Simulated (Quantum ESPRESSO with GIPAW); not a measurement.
# 11B and 13C NMR of C3H9BO3, calculated

Aim: the magnetic shielding of every site in C3H9BO3.

Method: DFT, PBEsol, plane-wave PAW (pslibrary 1.0.0 recipes), scalar-relativistic, GIPAW; a patched development version of the program, in Quantum ESPRESSO with GIPAW 8.0dev (patched build).

### Step 1. Set-up

Symmetry: P6_3/m, No. 176, hexagonal system. Conventional cell: a = 7.139 Å, b = 7.139 Å, c = 6.806 Å, α = 90.00°, β = 90.00°, γ = 120.00°. Nearest to O lie 1 B at 1.37 Å and 1 C at 1.43 Å. Nearest to C lie 3 H at 1.10 Å and 1 O at 1.43 Å. Nearest to B lie 3 O at 1.37 Å. H has 1 C at 1.10 Å nearest. Nearest to H lie 1 C at 1.10 Å. Farther neighbours and most contacts between anions are not listed.

The cell is a computed entry of the Materials Project; it need not be the form that is stable at ambient conditions.

This structure had its atoms relaxed beforehand (DFT, PBEsol, plane-wave PAW (pslibrary 1.0.0 recipes), Quantum ESPRESSO with GIPAW), starting from the database entry, since shieldings follow bond lengths closely.

### Step 2. The SCF step

GIPAW is a response on top of the ground state, so the wavefunctions come first. Their errors pass straight into the induced current, hence the tight threshold. No empty states are asked for: the response is solved without them. The mesh has a spacing of 0.47 Å⁻¹ at most. The PAW files were made with ld1.x from the pslibrary 1.0.0 recipes, with GIPAW reconstruction switched on.

scf.in

```
&control
  calculation = 'scf'
  prefix = 'x'
  outdir = './tmp/'
  pseudo_dir = './'
/
&system
  ibrav = 0
  nat = 32
  ntyp = 4
  ecutwfc = 55
  ecutrho = 330
  nbnd = 42
/
&electrons
  conv_thr = 1.0d-10
  mixing_beta = 0.7
  electron_maxstep = 100
/
ATOMIC_SPECIES
  O 15.999 O.pbesol-n-kjpaw_psl.1.0.0-gipaw.UPF
  C 12.011 C.pbesol-n-kjpaw_psl.1.0.0-gipaw.UPF
  B 10.810 B.pbesol-n-kjpaw_psl.1.0.0-gipaw.UPF
  H 1.008 H.pbesol-kjpaw_psl.1.0.0-gipaw.UPF
CELL_PARAMETERS angstrom
  7.13904803 0.00000000 0.00000000
  -3.56952402 6.18259695 0.00000000
  0.00000000 0.00000000 6.80570500
ATOMIC_POSITIONS crystal
  O 0.12756539 0.22130652 0.25000000
  O 0.90625887 0.12756539 0.75000000
  O 0.77869348 0.90625887 0.25000000
  O 0.09374113 0.87243461 0.25000000
  O 0.87243461 0.77869348 0.75000000
  O 0.22130652 0.09374113 0.75000000
  C 0.68370764 0.04070742 0.25000000
  C 0.95929258 0.64300022 0.25000000
  C 0.64300022 0.68370764 0.75000000
  C 0.31629236 0.95929258 0.75000000
  C 0.35699978 0.31629236 0.25000000
  C 0.04070742 0.35699978 0.75000000
  B -0.00000000 -0.00000000 0.25000000
  B -0.00000000 -0.00000000 0.75000000
  H 0.58825585 0.73236224 0.88212334
  H 0.49334271 0.06433544 0.75000000
  H 0.42900728 0.49334271 0.25000000
  H 0.41174415 0.26763776 0.11787666
  H 0.85589361 0.58825585 0.38212334
  H 0.14410639 0.41174415 0.88212334
  H 0.58825585 0.73236224 0.61787666
  H 0.14410639 0.41174415 0.61787666
  H 0.93566456 0.42900728 0.75000000
  H 0.85589361 0.58825585 0.11787666
  H 0.26763776 0.85589361 0.61787666
  H 0.41174415 0.26763776 0.38212334
  H 0.73236224 0.14410639 0.11787666
  H 0.73236224 0.14410639 0.38212334
  H 0.57099272 0.50665729 0.75000000
  H 0.50665729 0.93566456 0.25000000
  H 0.06433544 0.57099272 0.25000000
  H 0.26763776 0.85589361 0.88212334
K_POINTS automatic
  3 3 2 0 0 0
```

On the command line:

```console
$ mpirun -np 4 pw.x -nk 4 -in scf.in > scf.out
```

The log of the run:

```text
using ibrav=0 with symmetry is DISCOURAGED, use correct ibrav instead

     bravais-lattice index     =            0
     lattice parameter (alat)  =      13.4908  a.u.
     unit-cell volume          =    2027.1270 (a.u.)^3
     number of atoms/cell      =           32
     number of atomic types    =            4
     number of electrons       =        84.00
     number of Kohn-Sham states=           42
     kinetic-energy cutoff     =      55.0000  Ry
     charge density cutoff     =     330.0000  Ry
     scf convergence threshold =      1.0E-10
     mixing beta               =       0.7000
     number of iterations used =            8  plain     mixing
     Exchange-correlation= SLA-PW-PSX-PSC
                           (   1   4  10   8   0   0   0)
[...]
O                 6.00    15.99900     O ( 1.00)
     C                 4.00    12.01100     C ( 1.00)
     B                 3.00    10.81000     B ( 1.00)
     H                 1.00     1.00800     H ( 1.00)

     12 Sym. Ops., with inversion, found ( 6 have fractional translation)
[...]
number of k points=     6
[...]
Dense  grid:   205071 G-vectors     FFT dimensions: (  80,  80,  80)

     Smooth grid:   111529 G-vectors     FFT dimensions: (  64,  64,  64)

     Check: negative core charge=   -0.000006

     Initial potential from superposition of free atoms

     starting charge      83.9990, renormalised to      84.0000
     Starting wfcs are   74 randomized atomic wfcs

     Self-consistent Calculation

     iteration #  1     ecut=    55.00 Ry     beta= 0.70
     Davidson diagonalization with overlap
     ethr =  1.00E-02,  avg # of iterations =  2.0

     total energy              =    -398.23425734 Ry
     estimated scf accuracy    <       3.03294342 Ry

     iteration #  2     ecut=    55.00 Ry     beta= 0.70
     Davidson diagonalization with overlap
     ethr =  3.61E-03,  avg # of iterations =  5.0

     negative rho (up, down):  4.539E-05 0.000E+00

     total energy              =    -399.17660355 Ry
     estimated scf accuracy    <       0.50316551 Ry

     iteration #  3     ecut=    55.00 Ry     beta= 0.70
     Davidson diagonalization with overlap
     ethr =  5.99E-04,  avg # of iterations =  5.5

     total energy              =    -399.32660279 Ry
     estimated scf accuracy    <       0.20454090 Ry

[...]
total energy              =    -399.39430294 Ry
[...]
iteration # 19     ecut=    55.00 Ry     beta= 0.70
     Davidson diagonalization with overlap
     ethr =  1.76E-12,  avg # of iterations =  6.8

     total energy              =    -399.39430294 Ry
     estimated scf accuracy    <          4.0E-10 Ry

     iteration # 20     ecut=    55.00 Ry     beta= 0.70
     Davidson diagonalization with overlap
     ethr =  4.71E-13,  avg # of iterations =  4.5

     End of self-consistent calculation
     [one-electron energies left out]

!    total energy              =    -399.39430294 Ry
     total all-electron energy =     -1475.750541 Ry
     estimated scf accuracy    <          1.8E-11 Ry

     The total energy is the sum of the following terms:
     one-electron contribution =    -268.80821150 Ry
     hartree contribution      =     164.59961296 Ry
     xc contribution           =     -90.02852287 Ry
     ewald contribution        =    -104.81333290 Ry
     one-center paw contrib.   =    -100.34384863 Ry

     convergence has been achieved in  20 iterations
[...]
JOB DONE.
```

It took 89 s on 4 MPI ranks of Arm Neoverse V1, shared host; peak memory 1.1 GiB; 5.9 min of CPU time.

It converged in 20 cycles to an estimated accuracy of 2e-11 Ry, on 6 irreducible k-points.

(Continued in part 2 of 2.)

[Banner, clock, file and message-heading lines were taken out of the pw.x and gipaw.x logs.]

[Logs are printed without paths, hosts, clocks, repeated set-up lines and the standing remarks that a program may print on its own settings, such as how far it seeks lower states.]

[Hosts, paths, dates, database ids (printed as entryN), source tags and the programs' standing remarks are cut or masked in the printed files.]

[Where no reference line passes its bar on scatter, no shift is given, so a measured shift of this compound may stand uncompared.]
